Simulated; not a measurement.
# From PBEsol to G0W0: MgCdTe2 (zincblende [001] superlattice) (P-4m2)

Aim: the quasiparticle gap of MgCdTe2 (zincblende [001] superlattice) (P-4m2), starting from PBEsol.

Calculated with an electronic-structure code; PBEsol, then G0W0 on it, plane waves, PAW.

The structure was built from a prototype and need not be the compound's stable phase.

### 1. Starting point

The structure is tetragonal, space group P-4m2 (No. 115). The conventional cell has a = 4.576 Å, b = 4.576 Å, c = 6.446 Å, α = 90.00°, β = 90.00°, γ = 90.00°. Nearest to Cd lie 4 Te at 2.81 Å. Nearest to Te lie 2 Mg at 2.79 Å and 2 Cd at 2.81 Å. Mg has 4 Te at 2.79 Å nearest. It derives from CdTe. Farther neighbours and most contacts between anions are not listed.

The structure was relaxed with PBEsol. The runs that relaxed it are not among those shown. Spin-orbit coupling is left out unless a step names it.

The logs state that the PAW files were generated under PBE.

### 2. The PBEsol band structure

Levels along a band path and on the mesh show where this functional puts the band edges.

This step: DFT, PBEsol, plane waves, PAW; PAW set soft_1.

File input.yaml:

```yaml
crystal:
  lattice:
    - [4.5763723604, 0.0, 0.0]
    - [0.0, 4.5763129281, 0.0]
    - [0.0, 0.0, 6.4455745465]
  atoms:
    - { symbol: Cd, position: [0.0, 0.0, 0.1247966976] }
    - { symbol: Te, position: [0.5, 0.0, 0.378355293] }
    - { symbol: Mg, position: [0.5, 0.5, 0.6248127342] }
    - { symbol: Te, position: [0.0, 0.5, 0.8712558523] }
kpoints:
  mp_grid: { grid: [6, 6, 4] }
  band_path:
    path:
      - [[0.0, 0.0, 0.0], [0.5, 0.0, 0.0], [0.5, 0.5, 0.0], [0.0, 0.5, 0.0], [0.0, 0.0, 0.0], [0.0, 0.0, 0.5], [0.5, 0.0, 0.5], [0.5, 0.5, 0.5], [0.0, 0.5, 0.5], [0.0, 0.0, 0.5]]
      - [[0.5, 0.0, 0.0], [0.5, 0.0, 0.5]]
      - [[0.0, 0.5, 0.0], [0.0, 0.5, 0.5]]
      - [[0.5, 0.5, 0.0], [0.5, 0.5, 0.5]]
    npoints: 10
hamiltonian:
  xc: pbesol
  pseudopotentials: { kind: paw, paw: { folder: soft_1 }, xc_functional: pbe }
scf:
  occupations: { method: fermi_dirac, width: 0.02 }
  n_extra_bands: 5
output:
  eigenvalues: true
  write_density: true
  write_potential: true
  elf: true
  volumetric_format: npy
```

Started as:

```
$ dft run input.yaml --threads 4 --pin off --max-ram 17510MiB --backend cpu --events-out ev --progress --plain --runs-dir out
```

Numbers of over 12 decimals in the logs are rounded to 6 here.

The program printed:

```text
Warning: 4 symmetry operations that the atoms keep within the bar at which the run's group was sought (crystal.symmetry.tolerance 1.0e-5, or twice it) were not taken beside the 4 unitary ones that the detection took (of a slab, those that keep its plane). If the more symmetric cell is meant, write the vectors of crystal.lattice to more decimals, or, with the positions in fractional coordinates, give it by lengths and [...]
scf.n_extra_bands = 5 over 31 filled bands (N_el = 62.0): the run solves 36 bands
Engine: dft, aarch64-unknown-linux-gnu
Pseudopotentials: kind: paw
Pseudopotential: Cd, paw, valence charge 20, recommended cutoff 420 eV (normal), soft_1/Cd.paw
Pseudopotential: Te, paw, valence charge 16, recommended cutoff 420 eV (normal), soft_1/Te.paw
Pseudopotential: Mg, paw, valence charge 10, recommended cutoff 420 eV (normal), soft_1/Mg.paw
Functional definition: PBEsol
  exchange = pbesol_x
  correlation = pbesol_c
Crystal: 4 atoms, lattice volume = 134.989 Å³
Basis set: ecut = 420 eV, 2661 PW (Γ)
Bands: 36, of which v1, the nominal top of the filled ones, is band 31 counted from 1 (30 counted from 0)
Symmetry: 4 space group operations
Space group: Pmm2 (ITA 25), of the structure as read, at distance tolerance 5.1e-5 Å
k-points: 48 of 144 (time reversal used)
Non-local potential: Cd, projectors of the file, l = 0: 3, l = 1: 2, l = 2: 2, l = 3: 1
Non-local potential: Te, projectors of the file, l = 0: 2, l = 1: 2, l = 2: 2, l = 3: 1
Non-local potential: Mg, projectors of the file, l = 0: 3, l = 1: 2, l = 2: 1
PAW form: soft (Blöchl's): semilocal exchange-correlation on the pseudo side does not see the compensation charge
PAW frozen core: Cd, regenerated for the run's functional, and the local potential with it (the file was generated under x = pbe(κ = 0.804, μ = 0.219515), c = pbe(β = 0.066725))
PAW frozen core: Te, regenerated for the run's functional, and the local potential with it (the file was generated under x = pbe(κ = 0.804, μ = 0.219515), c = pbe(β = 0.066725))
PAW frozen core: Mg, regenerated for the run's functional, and the local potential with it (the file was generated under x = pbe(κ = 0.804, μ = 0.219515), c = pbe(β = 0.066725))
PAW one-centre angular grid: Cd, 590 points (default); XC on 64 Gauss nodes
PAW one-centre angular grid: Te, 590 points (default); XC on 64 Gauss nodes
PAW one-centre angular grid: Mg, 110 points (default); XC on 64 Gauss nodes
Initial density: superposition of atomic densities (chi_scale 0.1, normalization cell, long waves kept (reshape's long-wave potential 0.01 eV rms))
Initial wavefunctions: pseudopotential atomic-orbital guess
Functional: x = pbesol(κ = 0.804, μ = 0.123457), c = pbesol(β = 0.046)
SCF iter   1: F=—  HF=-23901.904712 eV  |F-HF|=—  |Δ(HF+E_count)|=         —  Δρ=2.38e-2  dr2=6.66e-1  ethr=3.10e-3  ⟨swp⟩=9.0  Hψ=7633  notcnv=0
preconditioner: auto → Resta (q_TF=auto, 2.396 Å⁻¹)  ε∞=3.8  [insulator: Δε(μ)=1.367 eV  Ē_g=9.748 eV  σ=0.020 eV  W_gap=1.00  n_scr=36 (ndim 8)  ℏωp=16.3 eV  f_vac=0.100  D(μ)=0.00/eV (n_scr^D=0)  ε∞_Penn≈3.8]
SCF iter   2: F=—  HF=-23901.786803 eV  |F-HF|=—  |Δ(HF+E_count)|=   1.18e-1  Δρ=1.20e-2  dr2=1.79e-1  ethr=1.07e-3  ⟨swp⟩=3.8  Hψ=3609  notcnv=0  defer=48
SCF iter   3: F=—  HF=-23901.785307 eV  |F-HF|=—  |Δ(HF+E_count)|=   1.50e-3  Δρ=3.47e-3  dr2=1.76e-2  ethr=2.88e-4  ⟨swp⟩=3.0  Hψ=2283  notcnv=0  defer=48
SCF iter   4: F=—  HF=-23901.785645 eV  |F-HF|=—  |Δ(HF+E_count)|=   3.38e-4  Δρ=1.07e-3  dr2=1.79e-3  ethr=2.84e-5  ⟨swp⟩=2.0  Hψ=3535  notcnv=0  defer=48
SCF iter   5: F=—  HF=-23901.786021 eV  |F-HF|=—  |Δ(HF+E_count)|=   3.77e-4  Δρ=3.53e-4  dr2=2.93e-4  ethr=2.89e-6  ⟨swp⟩=2.0  Hψ=3390  notcnv=0  defer=48
SCF iter   6: F=—  HF=-23901.786324 eV  |F-HF|=—  |Δ(HF+E_count)|=   3.02e-4  Δρ=8.71e-5  dr2=1.71e-5  ethr=4.73e-7  ⟨swp⟩=2.0  Hψ=2365  notcnv=0  defer=48
SCF iter   7: F=—  HF=-23901.786360 eV  |F-HF|=—  |Δ(HF+E_count)|=   3.61e-5  Δρ=2.14e-5  dr2=8.97e-7  ethr=2.76e-8  ⟨swp⟩=2.1  Hψ=2343  notcnv=0  defer=48
SCF iter   8: F=-23901.786361 eV  HF=-23901.786361 eV  |F-HF|=7.94e-8  |Δ(HF+E_count)|=   1.70e-6  Δρ=6.96e-6  dr2=7.95e-8  ethr=1.61e-10  ⟨swp⟩=11.0  Hψ=6786  notcnv=0
SCF 1 converged in 8 iterations: F = -23901.786361 eV  dr2 = 7.95e-8
  greatest PAW one-centre occupation: 1.000 electrons in one spin orbital (limit 2), on the Cd atom at site 0 (counted from 0), in its partial waves of l = 0
NSCF: frozen V_eff on 124 k-points
SCF converged after 8 iterations
Free energy (F): -23901.786361 eV
Harris-Foulkes:  -23901.786361 eV  (|F-HF|=7.94e-8)
Internal energy: -23901.786361 eV  (E = F + TS)
E sigma→0 (E₀):  -23901.786361 eV
Fermi energy:    6.515306 eV
--- Per-component energies (eV) ---
  E_band       = -1472.540251
  E_kinetic    = 856.239614
  E_local      = -9792.702812  (includes V_loc(G=0)·N_el)
  E_nonlocal   = 457.956832
  E_hartree    = 4419.525598
  E_xc         = -423.609778
  E_vxc        = -432.180947  (∫ρ·V_xc dr)
  E_paw        = -13511.852575  (= ΣΔE_a)
  E_vpaw       = -1400.919038  (= ΣTr[D̂ρ^β])
  E_aug_tail   = 0.000314  (compensation charges beyond the density's cutoff)
  E_ewald      = -5908.494000
  E_core_change = 1.150446  (= ΣΔE_core)
  E_smearing   = -0.000000  (= −TS)
  E_closure    = -0.000000  (closes the sum)
  Σ components = -23901.786361   (vs F -23901.786361, Δ=0.00e0)
--- Band table (eV; the first three rows and the last of 48) ---
  k-point 0: bands = [... 27 lower, 4.2305, 5.7531, 5.7950, 5.7950, 7.2184, 8.4595, 8.9023, 10.7982, ... 1 higher]
  k-point 1: bands = [... 27 lower, 4.3945, 4.8117, 5.5073, 5.5073, 8.1781, 8.7960, 9.1405, 10.1895, ... 1 higher]
  k-point 2: bands = [... 27 lower, 4.7108, 4.7111, 5.0790, 5.0791, 8.9567, 9.3081, 9.4505, 9.5880, ... 1 higher]
  k-point 47: bands = [... 27 lower, 3.5244, 3.7987, 3.9433, 3.9434, 10.3389, 10.3391, 10.3591, 11.1450, ... 1 higher]
```

Run time: 14 s. Hardware: 4 threads of Arm Neoverse V1, shared host; peak memory 0.65 GiB; 53 s of CPU time.

This step gave:

```
filled bands         : 31
gap                  : 1.423 eV
valence top at       : Γ
conduction bottom at : Γ
least direct gap     : 1.423 eV
```

Over mesh and path the gap is 1.423 eV, direct, at k = Γ. The program's warnings for this run: near symmetry operations not taken.

The electronic bands at the labelled points (eV, zero at the top of the highest nominally filled band):

| point | band 28 | band 29 | band 30 | band 31 | band 32 | band 33 | band 34 | band 35 |
| --- | --- | --- | --- | --- | --- | --- | --- | --- |
| Γ | -1.56 | -0.04 | 0.00 | 0.00 | 1.42 | 2.66 | 3.11 | 5.00 |
| halfway | -1.69 | -1.29 | -0.65 | -0.14 | 2.72 | 3.30 | 4.58 | 5.03 |
| X | -1.93 | -1.81 | -0.74 | -0.56 | 3.42 | 3.93 | 5.38 | 5.39 |
| halfway | -1.74 | -1.66 | -1.37 | -1.35 | 3.30 | 3.53 | 3.62 | 4.42 |
| S | -1.54 | -1.53 | -1.53 | -1.53 | 2.48 | 2.61 | 2.61 | 3.60 |
| halfway | -1.74 | -1.66 | -1.37 | -1.35 | 3.30 | 3.53 | 3.62 | 4.42 |
| Y | -1.93 | -1.81 | -0.74 | -0.56 | 3.42 | 3.93 | 5.38 | 5.39 |
| halfway | -1.69 | -1.29 | -0.65 | -0.14 | 2.72 | 3.30 | 4.58 | 5.03 |
| Γ | -1.56 | -0.04 | 0.00 | 0.00 | 1.42 | 2.66 | 3.11 | 5.00 |
| halfway | -1.40 | -0.98 | -0.29 | -0.29 | 2.38 | 3.00 | 3.35 | 4.39 |
| Z | -1.08 | -1.08 | -0.72 | -0.72 | 3.16 | 3.51 | 3.66 | 3.79 |
| halfway | -0.92 | -0.91 | -0.78 | -0.61 | 2.76 | 3.50 | 4.77 | 5.05 |
| U | -0.73 | -0.68 | -0.51 | -0.50 | 1.99 | 2.92 | 5.10 | 5.17 |
| halfway | -1.86 | -1.74 | -1.05 | -1.00 | 3.43 | 4.14 | 4.53 | 4.72 |
| R | -2.27 | -2.00 | -1.85 | -1.85 | 4.54 | 4.54 | 4.56 | 5.35 |
| halfway | -1.86 | -1.74 | -1.05 | -1.00 | 3.43 | 4.14 | 4.52 | 4.72 |
| T | -0.73 | -0.68 | -0.51 | -0.50 | 1.99 | 2.92 | 5.10 | 5.17 |
| halfway | -0.92 | -0.91 | -0.78 | -0.61 | 2.76 | 3.50 | 4.77 | 5.05 |
| Z | -1.08 | -1.08 | -0.72 | -0.72 | 3.16 | 3.51 | 3.66 | 3.79 |
| jump to X | -1.93 | -1.81 | -0.74 | -0.56 | 3.42 | 3.93 | 5.38 | 5.39 |
| halfway | -1.23 | -1.18 | -0.73 | -0.53 | 2.73 | 3.49 | 4.90 | 5.18 |
| U | -0.73 | -0.68 | -0.51 | -0.50 | 1.99 | 2.92 | 5.10 | 5.17 |
| jump to Y | -1.93 | -1.81 | -0.74 | -0.56 | 3.42 | 3.93 | 5.38 | 5.39 |
| halfway | -1.23 | -1.18 | -0.73 | -0.53 | 2.73 | 3.49 | 4.90 | 5.18 |
| T | -0.73 | -0.68 | -0.51 | -0.50 | 1.99 | 2.92 | 5.10 | 5.17 |
| jump to S | -1.54 | -1.53 | -1.53 | -1.53 | 2.48 | 2.61 | 2.61 | 3.60 |

Valence density in the ca plane at fractional y = 0.000, with atoms of Cd and Te within 0.2 Å of it. It is the smooth field of the valence electrons, not physical close to the nuclei.

Ten steps, logarithmic in the rise over the least value, from '0' (0 e/Å³) to '9' (23 e/Å³), each cell a mean:
```
589852000000000001
356531100000000001
122221211000000000
001122332110000000
000124775210000000
000136897310000000
000135886310000000
000123554210000000
011112222100000000
234321110000000000
478741000000000001
589962000000000002
```
Columns run along c (6.4 Å), rows up along a (4.6 Å). Atoms in or near the plane, at fractional coordinates: Cd at (0.12, 0.00), Te at (0.38, 0.50).

Electrostatic potential energy in the ca plane at fractional y = 0.000, with atoms of Cd and Te within 0.2 Å of it. With pseudopotentials it is smooth inside the atoms' cores, unlike the true potential.

Ten even steps from '0' (-28 eV) to '9' (11 eV), each cell a mean:
```
310137999999999997
532358999999999998
876788778999999999
998874224799999999
999851441489999999
999832994279999999
999841882289999999
999862111689999999
988887557899999999
754478889999999998
421147999999999997
200026999999999997
```
Columns run along c (6.4 Å; values clipped at the 3rd and 97th percentile), rows up along a (4.6 Å). Atoms in or near the plane, at fractional coordinates: Cd at (0.12, 0.00), Te at (0.38, 0.50).

### 3. The quasiparticle correction

G0W0 replaces the xc potential by a self-energy built once from the orbitals of the start. Levels are corrected in the window of bands that the input names, at points of the mesh.

This step: G0W0 on PBEsol, plane waves, PAW; PAW set soft_1.

input.yaml, the sections that differ from step 2:

```yaml
kpoints:
  mp_grid: { grid: [4, 4, 2] }
scf:
  occupations: { method: fixed }
gw:
  n_empty_bands: 261
  ecut_chi: 90.0
  qp_bands: [v2, c2]
  qp_kpoints: band_edges
  screening: { model: contour_deformation }
# crystal, hamiltonian: as in step 2
# output: removed
```

The program printed:

```text
[...]
Crystal: 4 atoms, lattice volume = 134.989 Å³
Basis set: ecut = 420 eV, 2661 PW (Γ)
Bands: 38, of which v1, the nominal top of the filled ones, is band 31 counted from 1 (30 counted from 0)
Symmetry: 4 space group operations
[...]
k-points: 18 of 32
[...]
SCF iter   1: F=—  HF=-23901.868663 eV  |F-HF|=—  |Δ(HF+E_count)|=         —  Δρ=2.38e-2  dr2=6.70e-1  ethr=3.10e-3  ⟨swp⟩=4.9  Hψ=2304  notcnv=0  defer=82
[...]
SCF iter   8: F=-23901.752026 eV  HF=-23901.752026 eV  |F-HF|=8.32e-8  |Δ(HF+E_count)|=   1.48e-6  Δρ=7.19e-6  dr2=7.64e-8  ethr=1.61e-10  ⟨swp⟩=13.7  Hψ=3860  notcnv=0
SCF 1 converged in 8 iterations: F = -23901.752026 eV  dr2 = 7.64e-8
[...]
NSCF: frozen V_eff on 18 k-points
G₀W₀ screening: q 1/18
[... further progress lines ...]
SCF converged after 8 iterations
Free energy (F): -23901.752026 eV
[...]
Internal energy: -23901.752026 eV  (E = F + TS)
E sigma→0 (E₀):  -23901.752026 eV
Fermi energy:    5.802980 eV
[...]
--- Band table (eV; the first three rows and the last of 18) ---
  k-point 0: bands = [... 27 lower, 4.2369, 5.7595, 5.8030, 5.8030, 7.2219, 8.4617, 8.9061, 10.7996, ... 3 higher]
  k-point 1: bands = [... 27 lower, 4.7175, 4.7178, 5.0859, 5.0860, 8.9589, 9.3112, 9.4543, 9.5927, ... 3 higher]
  k-point 2: bands = [... 27 lower, 4.1088, 4.5118, 5.1520, 5.6657, 8.5209, 9.0955, 10.3772, 10.8329, ... 3 higher]
  k-point 17: bands = [... 27 lower, 3.5312, 3.8047, 3.9478, 3.9479, 10.3429, 10.3431, 10.3639, 11.1489, ... 3 higher]
--- G₀W₀: contour deformation, 7 samples at zero and on the imaginary axis and 1 off it, 32 q-points, 261 empty bands' worth ---
  eigenvalues of the whole cell's RPA ε∞ on this k-mesh (on a slab, of 1 + 4πα/V) = 8.1431, 9.2990, 9.2990; static W/v taken at q = 0 is 0.114137
  gw.qp_kpoints: band_edges: 8 of 18 stored k-points solved, in 1 pass; an edge of the gap read off the rows below is read off those points alone
    valence top: of the k-points left out ik 4 came nearest to being solved in a further pass, in band 31 (counted from 1, as in the quasiparticle table): it holds the edge there only if its correction is more favourable than any solved in that band by at least 0.558 eV; those differ by 0.066 eV
    conduction bottom: of the k-points left out ik 7 came nearest to being solved in a further pass, in band 32 (counted from 1, as in the quasiparticle table): it holds the edge there only if its correction is more favourable than any solved in that band by at least 1.248 eV; those differ by 0.112 eV
    ik  band        ε_KS         Σx   Σc(E_QP)       V_xc       Z   E_QP_lin       E_QP  E_QP is
     0    30      5.8030   -16.8451     1.4913   -14.8382  0.7539     5.2795     5.2874  root
     0    31      5.8030   -16.8451     1.4913   -14.8382  0.7539     5.2795     5.2874  root
     0    32      7.2219    -8.4715    -3.5818   -12.4564  0.7788     7.6291     7.6250  root
     0    33      8.4617    -5.3203    -3.4627    -8.9410  0.7803     8.6204     8.6198  root
     1    30      5.0859   -16.2845     1.6981   -14.0276  0.7467     4.5170     4.5273  root
     1    31      5.0860   -16.2841     1.6981   -14.0274  0.7467     4.5171     4.5274  root
     1    32      8.9589    -8.2074    -3.8730   -12.4968  0.7654     9.3804     9.3754  root
     1    33      9.3112    -6.0185    -3.6744    -9.9334  0.7762     9.5534     9.5518  root
     2    30      5.1520   -15.8879     1.6184   -13.7092  0.7474     4.5816     4.5919  root
     2    31      5.6657   -16.7162     1.5335   -14.6549  0.7524     5.1295     5.1380  root
     2    32      8.5209    -8.5221    -3.6995   -12.6136  0.7704     8.9170     8.9128  root
     2    33      9.0955    -5.7922    -3.6710    -9.7128  0.7726     9.3469     9.3452  root
     5    30      5.2906   -16.4818     1.6213   -14.3183  0.7487     4.7391     4.7485  root
     5    31      5.3065   -16.5327     1.5850   -14.4290  0.7504     4.7795     4.7879  root
     5    32      7.7923    -8.0698    -3.6428   -12.0966  0.7751     8.1801     8.1763  root
     5    33      8.7181    -6.3777    -3.6946   -10.3958  0.7751     9.0444     9.0416  root
     6    30      5.1520   -15.8879     1.6184   -13.7092  0.7474     4.5816     4.5919  root
     6    31      5.6657   -16.7164     1.5336   -14.6550  0.7524     5.1295     5.1380  root
     6    32      8.5208    -8.5221    -3.6995   -12.6135  0.7704     8.9169     8.9127  root
     6    33      9.0957    -5.7924    -3.6710    -9.7131  0.7726     9.3471     9.3454  root
     9    30      5.1079   -15.9953     1.6712   -13.7503  0.7459     4.5231     4.5340  root
     9    31      5.2503   -16.3506     1.6358   -14.1541  0.7483     4.6796     4.6897  root
     9    32      9.1497    -8.0668    -3.9538   -12.4485  0.7631     9.5831     9.5776  root
     9    33      9.7943    -6.2701    -3.9055   -10.5125  0.7677    10.1345    10.1312  root
    13    30      5.2907   -16.4819     1.6213   -14.3184  0.7487     4.7392     4.7486  root
    13    31      5.3063   -16.5332     1.5851   -14.4294  0.7504     4.7793     4.7877  root
    13    32      7.7923    -8.0699    -3.6428   -12.0967  0.7751     8.1801     8.1763  root
    13    33      8.7182    -6.3778    -3.6946   -10.3959  0.7751     9.0445     9.0417  root
    16    30      4.2666   -15.3579     1.9557   -12.7748  0.7341     3.6241     3.6393  root
    16    31      4.2734   -15.5444     1.8819   -13.0811  0.7363     3.6795     3.6920  root
    16    32      8.2816    -7.2148    -3.6011   -11.1322  0.7726     8.6005     8.5980  root
    16    33      8.4066    -4.9547    -3.4670    -8.5667  0.7811     8.5522     8.5516  root
```

Elapsed: 2.4 min, on 4 threads; peak memory 1.6 GiB; 9 min of CPU time.

Numbers from this step:

```
bands summed                                    : 292
RPA ε∞ on this mesh (eigenvalues)               : 8.143, 9.299, 9.299
plane waves in the screening matrix             : 253
q-points in the mesh                            : 32
G0W0 gap over the corrected points              : 2.338 eV
k of the valence top                            : 0, 0, 0
k of the conduction bottom                      : 0, 0, 0
starting gap on the mesh                        : 1.419 eV
Z at the valence top                            : 0.7539
Z at the conduction bottom                      : 0.7788
least direct G0W0 gap over the corrected points : 2.338 eV
```

Over 8 of 18 irreducible mesh points the G0W0 gap is 2.338 eV, direct, at k = Γ. The PBEsol gap of this run on the mesh is 1.419 eV. The two states that bound the G0W0 gap lie that far apart at the start, so the correction of the gap is 2.338 − 1.419 = +0.919 eV. The start of this run differs from the step before in mesh (6×6×4 and 4×4×2). The program's warnings for this run: near symmetry operations not taken.

Labels follow the order of the start: v1 is the top filled band, c1 the lowest empty one; levels that stay degenerate share a row, the window can cut a multiplet, doubted levels are not marked in this list, bands outside the window were not corrected, and the list may be a part of the corrected levels. The levels before and after the correction (eV, zero at the valence-band top of each column):

|  | conduction bottom | valence top |
| --- | --- | --- |
| Kohn-Sham | 1.42 | 0.00 |
| G0W0 | 2.34 | 0.00 |

|  | level | occupation | energy (eV) |
| --- | --- | --- | --- |
| Kohn-Sham | Γ v2-v1 | 2 | 0.000 |
| Kohn-Sham | Γ c1 | 0 | 1.419 |
| Kohn-Sham | Γ c2 | 0 | 2.659 |
| G0W0 | Γ v2-v1 | 2 | 0.000 |
| G0W0 | Γ c1 | 0 | 2.338 |
| G0W0 | Γ c2 | 0 | 3.332 |

The parts of the quasiparticle energy for the two states that bound the G0W0 gap, in eV on the run's own scale (QP = start + Σx + Σc − Vxc, with Σc at the quasiparticle energy):

| edge | k | band | start | Σx | Σc | Vxc | Z | QP |
| --- | --- | --- | --- | --- | --- | --- | --- | --- |
| valence top | Γ | 30 | 5.803 | −16.845 | 1.491 | −14.838 | 0.754 | 5.287 |
| conduction bottom | Γ | 32 | 7.222 | −8.472 | −3.582 | −12.456 | 0.779 | 7.625 |

(Continued in part 2 of 2.)

[Paths, hosts, dates, memory and timing lines, banners, echoed tables and standing remarks are left out of the program output.]

[Logs are printed without paths, hosts, clocks, repeated set-up lines and the standing remarks that a program may print on its own settings, such as how far it seeks lower states.]

[Runs of the session that timed out or met a known fault of the program may be left out.]

[Cells called generated may have been cut or substituted from an entry of the Crystallography Open Database or the Materials Project.]

[Hosts, paths, dates, database ids (printed as entryN), source tags and the programs' standing remarks are cut or masked in the printed files.]

[Where an RPA ε∞ is given, it is that of the G0W0 mesh and is not shown converged in it. Names of k-points follow the symmetry that the program found, which can be lower than the space group named. Band edges on a path are those of the sampled points; other points can move an edge, and change direct to indirect where valleys lie close.]

[Hybrid gaps are those of their k-mesh and are not shown converged in it.]
